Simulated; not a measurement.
# 1T-ZrSSe monolayer in a perpendicular field, part 2 of 2

Aim: how the 1T-ZrSSe monolayer screens a field along its normal, and what the field does to its bands. A positive field points along +c.

Plane-wave DFT, PBE-D3(BJ), built-in PAW (set soft_1); PAW set soft_1.

So far. Step 2 (Relaxation): The lattice constant a goes from 3.740 to 3.701 Å.

## (3) Atoms held, field 0

A sawtooth potential applies the field, turning back in the middle of the vacuum. With the dipole correction the typed value is the field outside the slab. The induced dipole is small, so the SCF threshold is tight.

The cell differs from the one that the last finished run ended in (c 37.602 → 21.049 Å).

Contents of input.yaml:

```yaml
crystal:
  lattice:
    - [3.7008129325, 0.0, 0.0]
    - [-1.8504064662, 3.2049980142, 0.0]
    - [0.0, 0.0, 21.0491221046]
  atoms:
    - { symbol: Se, position: [0.6666666667, 0.3333333333, 0.4275712761] }
    - { symbol: Zr, position: [0.0, 0.0, 0.5058763627] }
    - { symbol: S, position: [0.3333333333, 0.6666666667, 0.5724287239] }
kpoints:
  mp_grid: { grid: [12, 12, 1] }
  band_path:
    path: [[0, 0, 0], [0.5, 0, 0], [0.33333333, 0.33333333, 0], [0, 0, 0]]
    npoints: 16
hamiltonian:
  xc: pbe
  dispersion: d3bj
  pseudopotentials: { kind: paw, paw: { folder: soft_1 } }
scf:
  occupations: { method: fermi_dirac, width: 0.02585 }
  convergence: { dr2_threshold: 1.0e-10 }
efield:
  axis: 3
  dipole_correction: true
  ramp_position: 0.97
  ramp_width: 0.06
  amplitude: 0
output:
  dos: { projected: true, e_range: [-6, 5] }
  write_potential: true
  write_density: true
  volumetric_format: npy
  elf: true
```

Launch:

```sh
dft run input.yaml --threads 2 --pin off --max-ram 3072MiB --backend cpu --events-out ev --progress --plain --runs-dir out
```

Numbers of over 12 decimals in the logs are rounded to 6 here.

What it wrote:

```text
[...]
Crystal: 3 atoms, lattice volume = 249.666 Å³
Basis set: ecut = 420 eV, 4919 PW (Γ)
Bands: 21, of which v1, the nominal top of the filled ones, is band 17 counted from 1 (16 counted from 0)
Symmetry: 6 space group operations
[...]
k-points: 19 of 144 (time reversal used)
[...]
SCF iter   1: F=—  HF=-10560.814645 eV  |F-HF|=—  |Δ(HF+E_count)|=         —  Δρ=2.39e-2  dr2=2.27e0  ethr=3.10e-3  p=0.000 e·Å  D=4.85e-7 V/Å  ΔV_dip=-0.00 eV  dr2_dipole=3.34e-4  V_vac-E_F(+/−)=6.73/6.73 eV  ⟨swp⟩=10.0  Hψ=2383  notcnv=0
efield: sawtooth ramp at fractional position 0.9700 (set: `efield.ramp_position`, or a place that a band, a saddle search or an elastic batch's reference lends), width 0.0600; the density the first Hamiltonian is built on has a dipole p = 0.000 e·Å; the dipole correction subtracts the counter field D = 4.85e-7 V/Å, which shifts the + side's vacuum level by -0.00 eV against the − side's; the planar-averaged density in the ramp window peaks in size at 7.0e-6 e/Å³
[...]
SCF iter   2: F=—  HF=-10560.295500 eV  |F-HF|=—  |Δ(HF+E_count)|=   5.19e-1  Δρ=1.30e-2  dr2=7.98e-1  ethr=3.10e-3  p=-0.015 e·Å  D=-1.10e-2 V/Å  ΔV_dip=0.23 eV  dr2_dipole=9.73e-3  V_vac-E_F(+/−)=6.00/5.76 eV  ⟨swp⟩=3.3  Hψ=917  notcnv=0
[...]
SCF iter  13: F=-10560.165512 eV  HF=-10560.165512 eV  |F-HF|=4.55e-11  |Δ(HF+E_count)|=    0.00e0  Δρ=6.45e-8  dr2=3.61e-11  ethr=1.00e-12  p=0.002 e·Å  D=1.45e-3 V/Å  ΔV_dip=-0.03 eV  dr2_dipole=5.64e-12  V_vac-E_F(+/−)=5.46/5.50 eV  ⟨swp⟩=3.0  Hψ=829  notcnv=0
SCF 1 converged in 13 iterations: F = -10560.165512 eV  dr2 = 3.61e-11
[...]
NSCF: frozen V_eff on 49 k-points
efield: sawtooth ramp at fractional position 0.9700 (kept from the solve that this one continues, or follows in the run), width 0.0600; the density the first Hamiltonian is built on has a dipole p = 0.002 e·Å; the dipole correction subtracts the counter field D = 1.45e-3 V/Å, which shifts the + side's vacuum level by -0.03 eV against the − side's; the planar-averaged density in the ramp window peaks in size at 7.1e-6 e/Å³
WARN: The output density's exchange-correlation potential varies sharply where the density is thin. Do not read a vacuum level from v_tot or v_xc, or from such a field of the output density. On a cell that repeats whose density bears no net charge and no dipole along the vacuum's axis use v_es (v_loc + v_h of the components); under efield.dipole_correction with no amplitude use v_es + v_field, which holds any externa [...]
SCF converged after 13 iterations
Free energy (F): -10560.165512 eV
[...]
Internal energy: -10560.165512 eV  (E = F + TS)
E sigma→0 (E₀):  -10560.165512 eV
Entropy (-TS):   -0.000000 eV (-0.000 meV/atom)
Fermi energy:    -1.505213 eV
Dipole field:    D = 0.001446 V/Å  (p = 0.001995 e·Å, saw-weighted, corrected)
Work function:   Φ+ = 5.4647 eV   Φ− = 5.4951 eV
Levels:          The Fermi level and band energies are counted from a zero that moves with the ramp; work functions are not
[...]
--- Band table (eV; the first three rows and the last of 19) ---
  k-point 0: bands = [... 13 lower, -4.6718, -3.0439, -1.8079, -1.8079, -0.5669, -0.5669, 0.1758, 2.9060]
  k-point 1: bands = [... 13 lower, -4.6368, -2.8908, -2.3409, -2.0482, -0.4912, -0.2899, 0.3148, 2.4984]
  k-point 2: bands = [... 13 lower, -4.5548, -3.3990, -2.5972, -2.4374, -0.5906, 0.1917, 0.5982, 2.0997]
  k-point 18: bands = [... 13 lower, -5.2015, -4.0849, -3.8637, -3.7970, 0.2099, 0.6741, 0.9261, 2.8147]
```

Elapsed: 8.3 s, on 2 threads of AMD EPYC 7B13 (Zen 3), shared host; peak memory 0.56 GiB; 16 s of CPU time.

This step gave:

- dipole along the normal: 0.001995 e·Å
- gap along the path: 0.6231 eV
- smallest direct gap along the path: 1.241 eV
- step between the vacuum levels: -0.03044 eV
- ionisation energy, upper face: 5.767 eV
- electron affinity, upper face: 5.144 eV
- ionisation energy, lower face: 5.798 eV
- gap, the smaller of path and mesh: 0.6231 eV

Running mean over a fixed 2.8 Å (it still follows the layers) of the planar mean; the ramp of the sawtooth is left out. The electron's electrostatic potential energy less the Fermi level by z:

z (Å), electron's electrostatic potential energy less the Fermi level (eV) and a bar from the least value:
```
     2.92       5.50 ##############################
     3.36       5.50 ##############################
     3.80       5.50 ##############################
     4.09       5.50 ##############################
     4.53       5.49 ##############################
     4.97       5.49 ##############################
     5.41       5.49 ##############################
     5.85       5.47 ##############################
     6.14       5.44 ##############################
     6.58       5.27 ##############################
     7.02       4.66 ############################
     7.45       3.63 ##########################
     7.89       2.50 #######################
     8.33       1.05 ####################
     8.62      -0.11 ##################
     9.06      -2.47 #############
     9.50      -5.07 #######
     9.94      -6.70 ###
    10.38      -7.65 #
    10.67      -8.14 
    11.11      -8.28 
    11.55      -7.19 ##
    11.99      -4.73 ########
    12.42      -1.99 ##############
    12.72      -0.45 #################
    13.16       1.56 #####################
    13.59       3.40 #########################
    14.03       4.78 ############################
    14.47       5.30 ##############################
    14.91       5.42 ##############################
    15.20       5.45 ##############################
    15.64       5.46 ##############################
    16.08       5.46 ##############################
    16.52       5.46 ##############################
    16.96       5.46 ##############################
    17.25       5.46 ##############################
    17.69       5.46 ##############################
    18.13       5.46 ##############################
```

The density of states has structure finer than the step of the table below, so its rows give means over 0.25 eV, whole bins alone (the curve runs from -6 to 2.3 eV). Peaks (eV: height): -4.260: 3.98, -3.820: 7.35, -3.630: 10.3, -3.020: 28.2, -2.910: 6.30, -1.810: 4.98, 2.190: 6.47.

Density of states against energy, zero at the Fermi level of the run, which the smearing sets inside the gap; means over each step:

```
energy (eV)  density of states (states/eV a cell)
      -5.25                                     0
      -5.00                                0.0333
      -4.75                                  1.15
      -4.50                                  1.67
      -4.25                                  2.89
      -4.00                                  2.01
      -3.75                                  6.00
      -3.50                                  2.12
      -3.25                                  2.76
      -3.00                                  8.19
      -2.75                                  3.83
      -2.50                                  1.99
      -2.25                                  1.47
      -2.00                                  2.14
      -1.75                                  3.61
      -1.50                                  3.59
      -1.25                                  2.65
      -1.00                                  1.76
      -0.75                                 0.479
      -0.50                                 0.288
      -0.25                                0.0194
       0.00                                     0
       0.25                                0.0852
       0.50                                  1.21
       0.75                                  1.59
       1.00                                  2.82
       1.25                                  2.01
       1.50                                  1.31
       1.75                                  1.49
       2.00                                  2.28
```

Projected DOS per atom over height of the atomic layer and energy from the Fermi level. Layers: Se Zr S from below.

Ten even steps from '_' (0.00 states/eV) to '@' (2.45 states/eV), each cell a mean:
```
..%%..
..==__
__==__
..%%__
__==__
______
______
______
::__..
**..--
%%..==
++..::
--....
++==##
--**@@
++--**
----==
::--++
....::
______
______
______
```
Columns: height of the atomic layer (Å) from 9 to 12.0 (not evenly spaced); rows upwards: energy from the Fermi level (eV) from -5.96 to 2.32.

The electronic bands at the labelled points (eV, zero at the Fermi level of the run, which the smearing sets inside the gap):

| point | band 14 | band 15 | band 16 | band 17 | band 18 | band 19 | band 20 | band 21 |
| --- | --- | --- | --- | --- | --- | --- | --- | --- |
| Γ | -3.17 | -1.54 | -0.30 | -0.30 | 0.94 | 0.94 | 1.68 | 4.41 |
| halfway | -2.98 | -2.80 | -1.21 | -1.15 | 0.69 | 2.10 | 2.35 | 3.73 |
| M | -3.03 | -2.96 | -1.83 | -1.32 | 0.32 | 2.59 | 2.92 | 4.72 |
| halfway | -3.01 | -2.75 | -2.29 | -1.88 | 1.06 | 2.48 | 2.64 | 4.17 |
| K | -3.70 | -2.58 | -2.36 | -2.29 | 1.72 | 2.18 | 2.43 | 4.32 |
| halfway | -3.26 | -2.65 | -1.89 | -1.16 | 1.23 | 1.66 | 2.70 | 3.73 |
| Γ | -3.17 | -1.54 | -0.30 | -0.30 | 0.94 | 0.94 | 1.68 | 4.41 |

The electronic bands as a text plot (rows in eV, shown from -4.9 to 3.6 only):

```
    3.4 |       +
    3.0 |                   +++
    2.7 |            +++++++++++++++++      +++++++++++
    2.3 |       ++++++++++        ++++++++++           +++
    2.0 |   ++++ +++                      +++++++++       +++
    1.6 |+++   ++                     +++++++++    ++++++    ++++
    1.3 |  ++++                     ++         ++++++++++++++
    0.9 |++++++++++               ++                         ++++
    0.6 |          ++++++      +++
    0.2 |                ++++++
   -0.1 |*                                                      *
   -0.5 | ***                                                ***
   -0.8 |   ****                                          *****
   -1.2 |   *******************                    **********
   -1.5 |*** **      ****      **               ***   *** ** ****
   -1.9 |      *         **************     ****   ***   *
   -2.3 |       *                 ***  *****    ***    **
   -2.6 |        **                **************  ****
   -3.0 |   *************************            **    ******
   -3.3 |****                **      **     ***********     *****
   -3.7 |    ****************  *****************************
   -4.0 |      ******                  ******   ************
   -4.4 |******      ****           ***      ***            *****
   -4.7 |                ***********
         Γ                   M           K                      Γ
```

Valence density in the ca plane at fractional y = 0.000, with atoms of Zr within 0.2 Å of it. It is the smooth field of the valence electrons, not physical close to the nuclei.

Ten steps, logarithmic in the rise over the least value, from '0' (0.0 e/Å³) to '9' (4.1 e/Å³), each cell a mean:
```
00000000000000000012237999852110000000000000
00000000000000000112335788743211000000000000
00000000000000000123444555443321000000000000
00000000000000001234444333444432100000000000
00000000000000001244544333445432100000000000
00000000000000001234544333444432100000000000
00000000000000001234444444444321000000000000
00000000000000000123334677543221000000000000
00000000000000000112236899853210000000000000
00000000000000000011237999962110000000000000
```
Columns run along c (16.0 Å, from fractional 0.09 to 0.85 of the cell), rows up along a (3.7 Å). Atoms in or near the plane, at fractional coordinates: Zr at (0.51, 0.00).

ELF in the ca plane at fractional y = 0.000, with atoms of Zr within 0.2 Å of it. It is the smooth field of the valence electrons, not physical close to the nuclei.

Ten even steps from '0' (0.00) to '9' (0.79), each cell a mean:
```
00000000000000011169688300000000000000000000
00000000000001233238985223210000000000000000
00000000000024677632332477531000000000000000
00000000000247899862125899853100000000000000
00000000001368999974247999974100000000000000
00000000001257999973236999863100000000000000
00000000000135788742123688742000000000000000
00000000000012455325763245310000000000000000
00000000000000122159898211100000000000000000
00000000000000000178369300000000000000000000
```
Columns run along c (16.0 Å, from fractional 0.16 to 0.92 of the cell), rows up along a (3.7 Å). Atoms in or near the plane, at fractional coordinates: Zr at (0.51, 0.00).

Electrostatic potential energy in the ca plane at fractional y = 0.000, with atoms of Zr within 0.2 Å of it. With pseudopotentials it is smooth inside the atoms' cores, unlike the true potential.

Ten even steps from '0' (-41 eV) to '9' (4 eV), each cell a mean:
```
99999999999999999999872000048999999999999999
99999999999999999999985100268999999999999999
99999999999999999999887655788999999999999999
99999999999999999998888888888899999999999999
99999999999999999988788999888899999999999999
99999999999999999998888888888899999999999999
99999999999999999999888777788999999999999999
99999999999999999999986422578999999999999999
99999999999999999999973000058999999999999999
99999999999999999999871000047999999999999999
```
Columns run along c (16.0 Å, from fractional 0.09 to 0.85 of the cell; values clipped at the 3rd and 97th percentile), rows up along a (3.7 Å). Atoms in or near the plane, at fractional coordinates: Zr at (0.51, 0.00).

The gap is 0.62 eV, with the valence edge 5.77 eV and the conduction edge 5.14 eV under the upper vacuum level.

## (4) Atoms held, field 0.1 V/Å

input.yaml, as its differences from that of step 3:

```diff
@@ -24,7 +24,6 @@
   dipole_correction: true
-  ramp_position: 0.97
-  ramp_width: 0.06
-  amplitude: 0
+  ramp_position: 0.9406
+  ramp_width: 0.1116
+  amplitude: 0.1
 output:
-  dos: { projected: true, e_range: [-6, 5] }
   write_potential: true
@@ -32,2 +31 @@
   volumetric_format: npy
-  elf: true
```

What it wrote:

```text
[...]
Crystal: 3 atoms, lattice volume = 249.666 Å³
Basis set: ecut = 420 eV, 4919 PW (Γ)
Bands: 21, of which v1, the nominal top of the filled ones, is band 17 counted from 1 (16 counted from 0)
Symmetry: 6 space group operations
[...]
k-points: 19 of 144 (time reversal used)
[...]
--- Band table (eV; the first three rows and the last of 19) ---
  k-point 0: bands = [... 13 lower, -4.6683, -3.0480, -1.8099, -1.8099, -0.5660, -0.5660, 0.1784, 2.9067]
  k-point 1: bands = [... 13 lower, -4.6331, -2.8942, -2.3434, -2.0501, -0.4904, -0.2893, 0.3174, 2.4990]
  k-point 2: bands = [... 13 lower, -4.5506, -3.4011, -2.6014, -2.4398, -0.5894, 0.1920, 0.5987, 2.1030]
  k-point 18: bands = [... 13 lower, -5.2070, -4.0730, -3.8754, -3.7987, 0.2117, 0.6723, 0.9261, 2.8099]
[key lines of the parts left out:]
SCF converged after 12 iterations
Free energy (F): -10560.167348 eV
Fermi energy:    -1.504748 eV
Dipole field:    D = 0.025171 V/Å  (p = 0.034729 e·Å, saw-weighted, corrected)
```

It took 8.6 s on 2 threads; peak memory 0.49 GiB.

The dipole is 0.0347 e·Å, 0.0327 e·Å from its value without field, and the gap 0.628 eV.

## (5) Single point, field -0.1 V/Å

input.yaml, as its differences from that of step 4:

```diff
@@ -26,3 +26,3 @@
   ramp_width: 0.1116
-  amplitude: 0.1
+  amplitude: -0.1
 output:
```

What it wrote:

```text
[...]
Crystal: 3 atoms, lattice volume = 249.666 Å³
Basis set: ecut = 420 eV, 4919 PW (Γ)
Bands: 21, of which v1, the nominal top of the filled ones, is band 17 counted from 1 (16 counted from 0)
Symmetry: 6 space group operations
[...]
k-points: 19 of 144 (time reversal used)
[...]
--- Band table (eV; the first three rows and the last of 19) ---
  k-point 0: bands = [... 13 lower, -4.6764, -3.0409, -1.8070, -1.8070, -0.5687, -0.5687, 0.1719, 2.9042]
  k-point 1: bands = [... 13 lower, -4.6416, -2.8885, -2.3394, -2.0473, -0.4929, -0.2914, 0.3109, 2.4940]
  k-point 2: bands = [... 13 lower, -4.5600, -3.3979, -2.5942, -2.4361, -0.5929, 0.1904, 0.5961, 2.0935]
  k-point 18: bands = [... 13 lower, -5.1971, -4.0978, -3.8530, -3.7962, 0.2071, 0.6748, 0.9251, 2.8185]
[key lines of the parts left out:]
SCF converged after 12 iterations
Free energy (F): -10560.166948 eV
Fermi energy:    -1.506667 eV
Dipole field:    D = -0.022267 V/Å  (p = -0.030723 e·Å, saw-weighted, corrected)
```

Run time: 8.1 s. Hardware: 2 threads; peak memory 0.5 GiB.

The dipole is -0.0307 e·Å, -0.0327 e·Å from its value without field, and the gap 0.618 eV.

## (6) Response, atoms held

This step: plane-wave DFT, PBE-D3(BJ), built-in PAW (set soft_1); response to a field along the normal, atoms held; PAW set soft_1.

The dipoles give the slope, and the difference of two potentials shows where the field is screened.

Numbers from this step:

| Item | Value |
| --- | --- |
| equivalent conductor thickness p/(ε₀AE) | 4.993 Å |
| distance between the outer atoms | 3.049 Å |

The dipole of the cell by applied field:

| applied field (V/Å) | dipole of the cell (e·Å) |
| --- | --- |
| -0.1000 | -0.0307 |
| 0.0000 | 0.00200 |
| 0.1000 | 0.0347 |

Local field over the applied field, running mean. From the potentials at -0.1 and 0.1 V/Å; running mean over 2.5 Å. Local field over applied field against z:

z (Å), local field over applied field and a bar:
```
      4.5      0.999 ##############################
      5.0      0.996 ##############################
      5.5      0.989 ##############################
      6.0      0.969 #############################
      6.5      0.917 ###########################
      7.0      0.810 ########################
      7.5      0.650 ###################
      8.0      0.472 #############
      8.5      0.297 ########
      9.0      0.154 ###
      9.5      0.078 #
     10.0      0.054 
     10.5      0.050 
     11.0      0.064 
     11.5      0.101 ##
     12.0      0.185 ####
     12.5      0.327 #########
     13.0      0.499 ##############
     13.5      0.676 ####################
     14.0      0.831 #########################
     14.5      0.931 ############################
     15.0      0.975 #############################
     15.5      0.992 ##############################
     16.0      0.997 ##############################
     16.5      0.999 ##############################
```

Electrons, planar mean, per unit field. Table of induced electron density by z:

```csv
z (Å),induced electron density (e/Å³ per V/Å)
4.09,1.6e-6
4.39,3.3e-6
4.82,9.4e-6
5.12,1.9e-5
5.55,5.2e-5
5.85,1.0e-4
6.14,1.9e-4
6.58,4.7e-4
6.87,8.4e-4
7.16,0.00144
7.60,0.00279
7.89,0.00359
8.33,0.00293
8.62,0.00146
8.92,7.6e-4
9.36,6.4e-4
9.65,2.6e-4
9.94,-6.5e-4
10.38,-5.5e-4
10.67,9.7e-5
11.11,4.7e-4
11.40,6.1e-5
11.69,-4.8e-4
12.13,-7.2e-4
12.42,-0.00198
12.72,-0.00346
13.16,-0.00342
13.45,-0.00244
13.89,-0.00115
14.18,-6.4e-4
14.47,-3.5e-4
14.91,-1.3e-4
15.20,-6.6e-5
15.49,-3.3e-5
15.93,-1.1e-5
16.23,-5.5e-6
16.66,-1.8e-6
16.96,-8.8e-7
```

The smaller of the gaps on the path and on the k-mesh, counted as 0 under 0.03 eV. Table of gap by applied field:

```
applied field (V/Å)  gap (eV)
            -0.1000     0.618
             0.0000     0.623
             0.1000     0.628
```

By hand: between -0.1 and 0.1 V/Å the dipole changes by 0.06545 e·Å, a slope of 0.3273 e·Å²/V. A perfect conductor of thickness t has p = ε₀AEt, so t = 180.95 × 0.3273 / 11.861 = 4.99 Å (e/ε₀ = 180.95 V·Å, A in Å²).

The induced dipole is that of a conductor 4.99 Å thick.

## (7) Summary of results

- gap without field: 0.623 eV
- ionisation energy, upper face: 5.77 eV
- electron affinity, upper face: 5.14 eV
- step between the vacuum levels: -0.0304 eV
- equivalent conductor thickness, atoms held: 4.99 Å

The induced dipole equals that of a perfect conductor 4.99 Å thick, while the outer atoms lie 3.05 Å apart; an out-of-plane ε follows only once a thickness t is chosen, by 1 − 1/ε = 4.99 Å / t. The two faces differ: the vacuum level above lies 0.03 eV lower than the one below. The gap stays within 0.01 eV of 0.62 eV over the fields run, up to 0.1 V/Å in size. Semilocal functionals give gaps that are too small, and excitons are not included. Spin-orbit coupling is left out.

[Logs are printed without paths, hosts, clocks, repeated set-up lines and the standing remarks that a program may print on its own settings, such as how far it seeks lower states.]

[Hosts, paths, dates, database ids (printed as entryN), source tags and the programs' standing remarks are cut or masked in the printed files.]

[Maps of the electrostatic potential energy from the program leave out the sawtooth potential of an applied field or a dipole correction, so their vacuum need not be flat; planar profiles and work functions include it.]

[The density of states shown here was stored with 400 of the rows of the run's finer table, so its peaks can read low, often by over a quarter, or be missed, and its means over a window can be off by a tenth or more.]
